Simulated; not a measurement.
Computed results, one entry a study.

## H-type WTe2 bilayer (3R stacking) in a perpendicular field

The cell holds 6 atoms: 4 Te and 2 W. Its edges and angles: a = 3.509 Å, b = 3.509 Å, c = 28.553 Å, α = 90.0°, β = 90.0°, γ = 120.0°. Regions: layer 1: 2H-WTe2, 3 atoms (2 Te and 1 W); layer 2: 2H-WTe2, 3 atoms (2 Te and 1 W). Vacuum lies along c.

```xyz
6
Lattice="3.5088 0.0000 0.0000 -1.7544 3.0387 0.0000 0.0000 0.0000 28.5533" Properties=species:S:1:pos:R:3
Te    0.0000    2.0258    9.0000
W     0.0000    0.0000   10.8243
Te    0.0000    2.0258   12.6445
Te    1.7544    1.0129   15.9070
W     0.0000    2.0258   17.7310
Te    1.7544    1.0129   19.5533
```

```
method                                                  : plane-wave DFT, PBE-D3(BJ), built-in PAW (and 3 further levels or steps)
program                                                 : unnamed code
settings of one run                                     : cutoff 420 eV, 18×18×1 k-mesh, smearing width 0.05 eV, 2 layers, stack H-type WTe2 bilayer (3R stacking), PAW set soft 2
cost                                                    : 11 runs, 6.8 min in all on 4 threads of AMD EPYC 9R14 (Zen 4), shared host (the runs of this entry)
notes                                                   : The program’s warnings: xc potential rough in thin density. Semilocal functionals give gaps that are too small, and excitons are not included. The field series itself is without spin-orbit coupling.
gap without field                                       : 1.05 eV
ionisation energy, upper face                           : 4.56 eV
electron affinity, upper face                           : 3.51 eV
step between the vacuum levels                          : -0.0773 eV
equivalent conductor thickness, atoms held              : 12.6 Å
largest split over 2k that stays linear in k at 0.2 V/Å : 0.558 eV Å
```

The induced dipole equals that of a perfect conductor 12.62 Å thick, while the outer atoms lie 10.55 Å apart; an out-of-plane ε follows only once a thickness t is chosen, by 1 − 1/ε = 12.62 Å / t. The two faces differ: the vacuum level above lies 0.08 eV lower than the one below.

[Logs are printed without paths, hosts, clocks, repeated set-up lines and the standing remarks that a program may print on its own settings, such as how far it seeks lower states.]

[Hosts, paths, dates, database ids (printed as entryN), source tags and the programs' standing remarks are cut or masked in the printed files.]

[Maps of the electrostatic potential energy from the program leave out the sawtooth potential of an applied field or a dipole correction, so their vacuum need not be flat; planar profiles and work functions include it.]
